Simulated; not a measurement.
Records of electronic-structure calculations.

```xyz
3
Lattice="3.748 0.000 0.000 -1.874 3.246 0.000 0.000 0.000 29.927" Properties=species:S:1:pos:R:3 subject="PtSe2 monolayer (1T): from the cell to its phonons" method="DFT PBE, scalar-relativistic, plane waves, PAW" program="unnamed code" settings_of_one_run="cutoff 420 eV, 9×9×1 k-mesh, 3×3×1 q-mesh, fixed occupations" cost="2 runs, 16 min in all on 8 threads of Arm Neoverse V1, shared host (the runs of this entry)" notes="Values taken over the cell’s volume include its vacuum. The program’s warnings: phonon interpolation lacks quadrupole term, symmetry narrowed by fft grid and vibrations at or below zero. In a sheet or slab the interpolated bending branch near Γ is rough, since the rotational sum rule isn’t imposed. Spin-orbit coupling is left out, which can matter for the heavy elements here. The starting cell was built on a prototype and not taken from a measurement. These are harmonic frequencies at zero temperature: anharmonic shifts, linewidths and thermal expansion are left out." space_group_within_0p01_a="P-3m1" area_per_atom="4.05 Å²" gap_on_the_k_mesh="1.39 eV" highest_optical_mode_at_the_zone_centre_no_lo_to_term="222 cm⁻¹" lowest_optical_zone_centre_mode="170 cm⁻¹" largest_born_charge_third_of_the_trace="1.52 e" lowest_mode_on_the_q_mesh_acoustic_modes_at_gamma_apart="55.6 cm⁻¹" highest_frequency_on_the_path_or_at_a_solved_wavevector="222 cm⁻¹" imaginary_modes_on_the_3x3x1_q_mesh="none"
Pt    0.000    0.000   10.000
Se    0.000    2.164   11.308
Se    1.874    1.082    8.692
```

[Logs are printed without paths, hosts, clocks, repeated set-up lines and the standing remarks that a program may print on its own settings, such as how far it seeks lower states.]

[Hosts, paths, dates, database ids (printed as entryN), source tags and the programs' standing remarks are cut or masked in the printed files.]
